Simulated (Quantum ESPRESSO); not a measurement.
# Thickness dependence of 1T-ZrSe2, part 2 of 7

Wanted: polarisability and band edges of 1T-ZrSe2, layer by layer.

Quantum ESPRESSO 7.5; plane-wave DFT, PBE, GBRV ultrasoft pseudopotentials.

So far. Step 2 (Relaxing cell and ions, 1 layer):  The last row is no step: it is a fresh SCF in the final cell with a new plane-wave basis, +0 meV from the row before.

### 3. SCF with pw.x, 1 layer: no field

The zero-field run is the reference. tefield and dipfield are on already, so that all runs share k-points and boundary.

Level of this step: plane-wave DFT, PBE, GBRV ultrasoft pseudopotentials (Quantum ESPRESSO 7.5).

Input file n1.f0.in:

```
&control
  prefix = 'n1.f0'
  outdir = './out'
  pseudo_dir = './pseudo'
  calculation = 'scf'
  tprnfor = .true.
  tefield = .true.
  dipfield = .true.
/
&system
  ibrav = 0
  nat = 3
  ntyp = 2
  ecutwfc = 40
  ecutrho = 200
  occupations = 'smearing'
  smearing = 'fd'
  degauss = 0.004
  edir = 3
  emaxpos = 0.97
  eopreg = 0.04
  eamp = 0.0
  nbnd = 16
/
&electrons
  conv_thr = 1e-09
  mixing_beta = 0.4
  electron_maxstep = 120
  mixing_mode = 'plain'
/
ATOMIC_SPECIES
  Se  78.9710  se_pbe_v1.uspp.F.UPF
  Zr  91.2240  zr_pbe_v1.uspp.F.UPF
CELL_PARAMETERS angstrom
  3.76280452900000 0.00000000000000 0.00000000000000
  -1.88140226400000 3.25868431100000 0.00000000000000
  0.00000000000000 0.00000000000000 20.46334616600000
ATOMIC_POSITIONS crystal
  Se  0.666666666700 0.333333333300 0.422367502000
  Zr  0.000000000000 0.000000000000 0.500000000000
  Se  0.333333333300 0.666666666700 0.577632498000
K_POINTS automatic
  6 6 1 0 0 0
```

Run with:

```console
OMP_NUM_THREADS=1 mpirun -n 4 pw.x -nk 2 -in n1.f0.in > n1.f0.out
```

The log of the run:

```text
[banner, memory and clock lines left out]
Program PWSCF v.7.5 starts
[citation notice left out]

[...]
bravais-lattice index     =            0
     lattice parameter (alat)  =       7.1107  a.u.
     unit-cell volume          =    1693.2738 (a.u.)^3
     number of atoms/cell      =            3
     number of atomic types    =            2
     number of electrons       =        24.00
     number of Kohn-Sham states=           16
     kinetic-energy cutoff     =      40.0000  Ry
     charge density cutoff     =     200.0000  Ry
     scf convergence threshold =      1.0E-09
     mixing beta               =       0.4000
     number of iterations used =            8  plain     mixing
     Exchange-correlation= SLA  PW   PBE  PBE
                           (   1   4   3   4   0   0   0)

[...]
PseudoPot. # 1 for Se read from file:
     ./pseudo/se_pbe_v1.uspp.F.UPF
     Pseudo is Ultrasoft + core correction, Zval =  6.0
     Generated by new atomic code, or converted to UPF format
     Using radial grid of  877 points,  6 beta functions with:
                l(1) =   0
                l(2) =   0
                l(3) =   1
                l(4) =   1
                l(5) =   2
                l(6) =   2
     Q(r) pseudized with  8 coefficients,  rinner =    1.300   1.300   1.300
                                                       1.300   1.300

     PseudoPot. # 2 for Zr read from file:
     ./pseudo/zr_pbe_v1.uspp.F.UPF
     Pseudo is Ultrasoft + core correction, Zval = 12.0
     Generated by new atomic code, or converted to UPF format
     Using radial grid of  887 points,  6 beta functions with:
                l(1) =   0
                l(2) =   0
                l(3) =   1
                l(4) =   1
                l(5) =   2
                l(6) =   2
     Q(r) pseudized with  6 coefficients,  rinner =    1.200   1.200   1.200
                                                       1.200   1.200

     atomic species   valence    mass     pseudopotential
     Se                6.00    78.97100     Se( 1.00)
     Zr               12.00    91.22400     Zr( 1.00)

     No symmetry found

[...]
number of k points=    20  Fermi-Dirac smearing, width (Ry)=  0.0040
[...]
Dense  grid:    80737 G-vectors     FFT dimensions: (  36,  36, 180)

     Smooth grid:    57977 G-vectors     FFT dimensions: (  30,  30, 160)

     Initial potential from superposition of free atoms

     starting charge      23.9977, renormalised to      24.0000

     negative rho (up, down):  5.989E-02 0.000E+00

     Adding external electric field

     Computed dipole along edir(3) :
        Dipole                0.0000 Ry au,          0.0000 Debye
        Dipole field          0.0000 Ry au,

        Potential amp.       -0.0000 Ry
        Total length         37.1233 bohr

     Starting wfcs are   21 randomized atomic wfcs

     per-process dynamical memory:    39.9 Mb

     Self-consistent Calculation

     iteration #  1     ecut=    40.00 Ry     beta= 0.40
     Davidson diagonalization with overlap
     ethr =  1.00E-02,  avg # of iterations =  2.0

     Threshold (ethr) on eigenvalues was too large:
     Diagonalizing with lowered threshold

     Davidson diagonalization with overlap
     ethr =  5.04E-04,  avg # of iterations =  1.6

     negative rho (up, down):  6.096E-02 0.000E+00

     Adding external electric field

     Computed dipole along edir(3) :
        Dipole               -0.0000 Ry au,         -0.0001 Debye
        Dipole field         -0.0000 Ry au,

        Potential amp.        0.0000 Ry
        Total length         37.1233 bohr

     total energy              =    -186.63497819 Ry
     estimated scf accuracy    <       0.12507494 Ry

     iteration #  2     ecut=    40.00 Ry     beta= 0.40
[...]
negative rho (up, down):  6.157E-02 0.000E+00

[...]
Dipole               -0.0000 Ry au,         -0.0000 Debye
[...]
total energy              =    -186.64809616 Ry
     estimated scf accuracy    <       0.02606840 Ry

     iteration #  3     ecut=    40.00 Ry     beta= 0.40
[...]
negative rho (up, down):  6.208E-02 0.000E+00

[...]
Dipole                0.0000 Ry au,          0.0000 Debye
[...]
total energy              =    -186.65335147 Ry
     estimated scf accuracy    <       0.01092755 Ry

     iteration #  4     ecut=    40.00 Ry     beta= 0.40
[...]
negative rho (up, down):  6.267E-02 0.000E+00

[...]
Dipole               -0.0001 Ry au,         -0.0003 Debye
[...]
total energy              =    -186.65453921 Ry
     estimated scf accuracy    <       0.00114170 Ry

     iteration #  5     ecut=    40.00 Ry     beta= 0.40
[...]
negative rho (up, down):  6.266E-02 0.000E+00

[...]
Dipole                0.0004 Ry au,          0.0009 Debye
[...]
total energy              =    -186.65461927 Ry
     estimated scf accuracy    <       0.00008570 Ry

     iteration #  6     ecut=    40.00 Ry     beta= 0.40
[...]
negative rho (up, down):  6.265E-02 0.000E+00

[...]
Dipole               -0.0014 Ry au,         -0.0036 Debye
[...]
total energy              =    -186.65465689 Ry
     estimated scf accuracy    <       0.00000380 Ry

     iteration #  7     ecut=    40.00 Ry     beta= 0.40
[...]
negative rho (up, down):  6.265E-02 0.000E+00

[...]
Dipole                0.0002 Ry au,          0.0004 Debye
[...]
total energy              =    -186.65465912 Ry
     estimated scf accuracy    <       0.00000745 Ry

     iteration #  8     ecut=    40.00 Ry     beta= 0.40
[...]
negative rho (up, down):  6.264E-02 0.000E+00

[...]
Dipole                0.0001 Ry au,          0.0002 Debye
[...]
total energy              =    -186.65465886 Ry
     estimated scf accuracy    <       0.00000258 Ry

     iteration #  9     ecut=    40.00 Ry     beta= 0.40
[...]
negative rho (up, down):  6.264E-02 0.000E+00

[...]
Dipole               -0.0000 Ry au,         -0.0001 Debye
[...]
total energy              =    -186.65465939 Ry
     estimated scf accuracy    <       0.00000010 Ry

     iteration # 10     ecut=    40.00 Ry     beta= 0.40
[...]
negative rho (up, down):  6.264E-02 0.000E+00

[...]
Dipole               -0.0000 Ry au,         -0.0000 Debye
[...]
total energy              =    -186.65465944 Ry
     estimated scf accuracy    <          3.3E-09 Ry

     iteration # 11     ecut=    40.00 Ry     beta= 0.40
[...]
negative rho (up, down):  6.264E-02 0.000E+00

[...]
Dipole                0.0000 Ry au,          0.0001 Debye
[...]
End of self-consistent calculation

          k = 0.0000 0.0000 0.0000 (  7235 PWs)   bands (ev):

   -51.0681 -29.1161 -28.9985 -28.9985 -14.6124 -13.7232  -5.7327  -4.1127
    -4.1127  -2.8126  -1.5933  -1.5933  -0.5022  -0.5022   0.0417   2.8960

          k = 0.0000 0.1925 0.0000 (  7201 PWs)   bands (ev):

   -51.0647 -29.1046 -29.0479 -29.0092 -14.3745 -13.7097  -5.3977  -4.6977
    -4.0000  -3.2301  -2.3740  -2.2741  -0.5587   0.2571   0.5414   1.9963

[...]
the Fermi energy is    -1.4076 ev

!    total energy              =    -186.65465944 Ry
     estimated scf accuracy    <          1.7E-10 Ry
     smearing contrib. (-TS)   =      -0.00013560 Ry
     internal energy E=F+TS    =    -186.65452384 Ry

     The total energy is F=E-TS. E is the sum of the following terms:
     one-electron contribution =    -685.10162230 Ry
     hartree contribution      =     342.98657952 Ry
     xc contribution           =     -77.20796262 Ry
     ewald contribution        =     232.66848155 Ry
     electric field correction =       0.00000000 Ry

     convergence has been achieved in  11 iterations

     negative rho (up, down):  6.264E-02 0.000E+00

     Forces acting on atoms (cartesian axes, Ry/au):

     atom    1 type  1   force =     0.00000007    0.00000021   -0.00345305
     atom    2 type  2   force =    -0.00000023    0.00000005   -0.00000154
     atom    3 type  1   force =     0.00000016   -0.00000026    0.00345459

     Total force =     0.004884     Total SCF correction =     0.000037

[...]
```

Elapsed: 35 s, on 4 MPI ranks of Arm Neoverse N1, shared host; peak memory 0.39 GiB; 2.3 min of CPU time.

Read from the output:

| Item | Value |
| --- | --- |
| free energy | -2539.5660 eV |
| energy at zero smearing | -2539.5651 eV |
| dipole along the normal | 2.08e-5 e·Å |
| valence top, on the run's zero | -1.593 eV |
| conduction bottom, on the run's zero | -1.196 eV |
| gap by band count | 0.3976 eV |

The run needed 11 iterations to bring the estimated error under 1e-09 Ry; the largest force on any atom, held or free, is 0.09 eV/Å.

### 4. Electrostatic potential, 1 layer

The vacuum level is read from the electrostatic potential (plot_num = 11), averaged over planes.

Input file n1.f0.pot.in:

```
&inputpp
  prefix = 'n1.f0'
  outdir = './out'
  filplot = 'n1.f0.pot.dat'
  plot_num = 11
/
```

Run with:

```console
OMP_NUM_THREADS=1 mpirun -n 4 pp.x -in n1.f0.pot.in > n1.f0.pot.out
```

The log of the run:

```text
[banner, memory and clock lines left out]
Program POST-PROC v.7.5 starts

          URL

     ./out/n1.f0.save/

     IMPORTANT: XC functional enforced from input :
     Exchange-correlation= PBE
                           (   1   4   3   4   0   0   0)
     Any further DFT definition will be discarded
     Please, verify this is what you really want

     negative rho (up, down):  6.264E-02 0.000E+00

     Adding external electric field

     Computed dipole along edir(3) :
        Dipole                0.0000 Ry au,          0.0001 Debye
        Dipole field          0.0000 Ry au,

        Potential amp.       -0.0000 Ry
        Total length         37.1233 bohr

     Calling punch_plot, plot_num =  11

     Adding external electric field

     Computed dipole along edir(3) :
        Dipole                0.0000 Ry au,          0.0001 Debye
        Dipole field          0.0000 Ry au,

        Potential amp.       -0.0000 Ry
        Total length         37.1233 bohr

     Writing data to file  n1.f0.pot.dat
     Message from routine chdens:
     namelist plot not found or invalid, exiting
```

It took 1.4 s on 4 MPI ranks; peak memory 0.1 GiB; 5.2 s of CPU time.

Read from the output:

| Item | Value |
| --- | --- |
| slope of the potential above | 1.97e-5 eV/Å |
| upper vacuum line continued to the top atoms, over the valence top | 5.534 eV |
| slope of the potential below | -1.57e-5 eV/Å |
| lower vacuum line continued to the bottom atoms, over the valence top | 5.534 eV |
| vacuum level at the upper face over the valence top of the mesh | 5.534 eV |
| vacuum level at the lower face over the valence top of the mesh | 5.535 eV |

Electrostatic potential energy of an electron, with the sawtooth; zero at the highest filled level of the SCF mesh. Table of potential energy, planar mean by z:

```
z (Å)  potential energy, planar mean (eV)
  0.0                                5.53
  0.5                                5.53
  1.0                                5.53
  1.5                                5.53
  2.0                                5.53
  2.5                                5.53
  3.0                                5.53
  3.5                                5.53
  4.0                                5.53
  4.5                                5.53
  5.0                                5.53
  5.5                                5.53
  6.0                                5.52
  6.5                                5.47
  7.0                                5.24
  7.5                                4.18
  8.0                              -0.615
  8.5                               -10.3
  9.0                               -8.79
  9.5                               -5.90
 10.0                               -16.8
 10.5                               -16.0
 11.0                               -5.50
 11.5                               -9.27
 12.0                               -9.80
 12.5                              0.0777
 13.0                                4.31
 13.5                                5.27
 14.0                                5.48
 14.5                                5.52
 15.0                                5.53
 15.5                                5.53
 16.0                                5.53
 16.5                                5.53
 17.0                                5.53
 17.5                                5.53
 18.0                                5.53
 18.5                                5.53
 19.0                                5.53
 19.5                                5.53
 20.0                                5.53
```

### 5. Self-consistent run, 1 layer: field 0.1 V/Å

eamp is the field in Hartree atomic units (1 a.u. = 51.42 V/Å). With dipfield on, it is the field in the vacuum beside an isolated sheet. The run starts from the density of the one before.

n1.f1.in, as its differences from the input of step 3:

```diff
@@ -1,3 +1,3 @@
 &control
-  prefix = 'n1.f0'
+  prefix = 'n1.f1'
   outdir = './out'
@@ -21,3 +21,3 @@
   eopreg = 0.04
-  eamp = 0.0
+  eamp = 0.00194469
   nbnd = 16
@@ -29,2 +29,3 @@
   mixing_mode = 'plain'
+  startingpot = 'file'
 /
```

Run with:

```console
cp -r out/n1.f0.save out/n1.f1.save
OMP_NUM_THREADS=1 mpirun -n 4 pw.x -nk 2 -in n1.f1.in > n1.f1.out
```

The log of the run:

```text
[banner, memory and clock lines left out]
Program PWSCF v.7.5 starts
[...]
number of electrons       =        24.00
     number of Kohn-Sham states=           16
     kinetic-energy cutoff     =      40.0000  Ry
     charge density cutoff     =     200.0000  Ry
[...]
number of k points=    20  Fermi-Dirac smearing, width (Ry)=  0.0040
[...]
Dense  grid:    80737 G-vectors     FFT dimensions: (  36,  36, 180)
[...]
The initial density is read from file :
[...]
negative rho (up, down):  6.264E-02 0.000E+00
[...]
Starting wfcs are   21 randomized atomic wfcs
[...]
negative rho (up, down):  6.265E-02 0.000E+00
[...]
estimated scf accuracy    <       0.00970182 Ry
[...]
negative rho (up, down):  6.265E-02 0.000E+00
[...]
estimated scf accuracy    <       0.08037908 Ry
[...]
negative rho (up, down):  6.265E-02 0.000E+00
[...]
estimated scf accuracy    <       0.00011709 Ry
[...]
negative rho (up, down):  6.265E-02 0.000E+00
[...]
estimated scf accuracy    <       0.00000785 Ry
[...]
negative rho (up, down):  6.264E-02 0.000E+00
[...]
estimated scf accuracy    <       0.00000033 Ry
[...]
negative rho (up, down):  6.264E-02 0.000E+00
[...]
estimated scf accuracy    <       0.00000020 Ry
[...]
negative rho (up, down):  6.264E-02 0.000E+00
[...]
estimated scf accuracy    <       0.00000008 Ry
[...]
negative rho (up, down):  6.264E-02 0.000E+00
[...]
estimated scf accuracy    <          6.9E-09 Ry
[...]
negative rho (up, down):  6.264E-02 0.000E+00
[...]
estimated scf accuracy    <          1.5E-09 Ry
[...]
negative rho (up, down):  6.264E-02 0.000E+00
[...]
Computed dipole along edir(3) :
        Dipole                0.0672 Ry au,          0.1708 Debye
        Dipole field          0.0005 Ry au,
        E field amplitude [Ha a.u.]:  1.9447E-03
        Potential amp.        0.1074 Ry
        Total length         37.1233 bohr
[...]
the Fermi energy is    -1.3929 ev
!    total energy              =    -186.65479034 Ry
     estimated scf accuracy    <          9.1E-10 Ry
     smearing contrib. (-TS)   =      -0.00013557 Ry
     internal energy E=F+TS    =    -186.65465478 Ry
[...]
one-electron contribution =    -685.10105068 Ry
     hartree contribution      =     342.98607730 Ry
     xc contribution           =     -77.20793514 Ry
     ewald contribution        =     232.66848155 Ry
     electric field correction =      -0.00022780 Ry
     convergence has been achieved in  10 iterations
     negative rho (up, down):  6.264E-02 0.000E+00
[...]
Total force =     0.005149     Total SCF correction =     0.000140
[...]
```

Run time: 32 s. Hardware: 4 MPI ranks; peak memory 0.51 GiB.

Read from the output:

| Quantity | Value |
| --- | --- |
| free energy | -2539.5678 eV |
| energy at zero smearing | -2539.5669 eV |
| Fermi energy | -1.393 eV |
| dipole along the normal | 0.03556 e·Å |
| valence top, on the run's zero | -1.579 eV |
| conduction bottom, on the run's zero | -1.181 eV |
| gap by band count | 0.3977 eV |

(Part 2 of 7 ends here.)

[Logs are printed without paths, hosts, clocks, repeated set-up lines and the standing remarks that a program may print on its own settings, such as how far it seeks lower states.]

[Hosts, paths, dates, database ids (printed as entryN), source tags and the programs' standing remarks are cut or masked in the printed files.]

[Maps of the electrostatic potential energy from the unnamed code leave out the sawtooth potential of an applied field or a dipole correction, so their vacuum need not be flat; planar profiles and work functions include it.]
